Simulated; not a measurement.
# Calculated records

## Simulated STM of ZrSi2N4, 3 layers, AA'

The cell holds 21 atoms: 12 N, 6 Si and 3 Zr. Cell: a = 3.012 Å, b = 3.012 Å, c = 42.833 Å, α = 90.0°, β = 90.0°, γ = 120.0°. Vacuum lies along c.

```
method                                                              : plane-wave DFT, LDA, built-in PAW; Tersoff-Hamann images (and 4 further levels or steps)
program                                                             : unnamed code
settings of one run                                                 : cutoff 420 eV, 24×24×1 k-mesh, Fermi-Dirac occupations, smearing width 0.05 eV, surface ZrSi2N4, 3 layers, AA', biases (-0.8, -2, -3, 0.8, 2, 3) V, heights (3, 5) Å
cost                                                                : 6 runs, 18 min in all on 4 threads of Arm Neoverse V2, shared host (the runs of this entry)
notes                                                               : The program’s warnings: xc potential rough in thin density. Spin-orbit coupling is left out. The outer anions sit over the metal atoms, one of several polytypes of such layers and not the lowest for every compound.
filled states, sample bias -0.8 V, setpoint the mean density at 3 Å : corrugation 0.83 Å, highest over N
filled states, sample bias -0.8 V, setpoint the mean density at 5 Å : corrugation 0.47 Å, highest over N
filled states, sample bias -2 V, setpoint the mean density at 3 Å   : corrugation 0.30 Å, highest over N
filled states, sample bias -2 V, setpoint the mean density at 5 Å   : corrugation 0.082 Å, highest over N
filled states, sample bias -3 V, setpoint the mean density at 3 Å   : corrugation 0.22 Å, highest over N
filled states, sample bias -3 V, setpoint the mean density at 5 Å   : corrugation 0.051 Å, highest over N
empty states, sample bias +0.8 V, setpoint the mean density at 3 Å  : corrugation 0.23 Å, highest over N
empty states, sample bias +0.8 V, setpoint the mean density at 5 Å  : corrugation 0.058 Å, highest over N
empty states, sample bias +2 V, setpoint the mean density at 3 Å    : corrugation 0.21 Å, highest over N
empty states, sample bias +2 V, setpoint the mean density at 5 Å    : corrugation 0.035 Å, highest over N
empty states, sample bias +3 V, setpoint the mean density at 3 Å    : corrugation 0.41 Å, highest over Si
empty states, sample bias +3 V, setpoint the mean density at 5 Å    : corrugation 0.12 Å, highest over Si
```

The bright spots lie over N in the filled states and over N or, by bias and height, over Si in the empty states, with corrugations from 0.035 to 0.83 Å. Atoms moved by up to 1.5 Å in the relaxation, so the end structure is to be read from its coordinates and not from the name.

[Logs are printed without paths, hosts, clocks, repeated set-up lines and the standing remarks that a program may print on its own settings, such as how far it seeks lower states.]

[Hosts, paths, dates, database ids (printed as entryN), source tags and the programs' standing remarks are cut or masked in the printed files.]
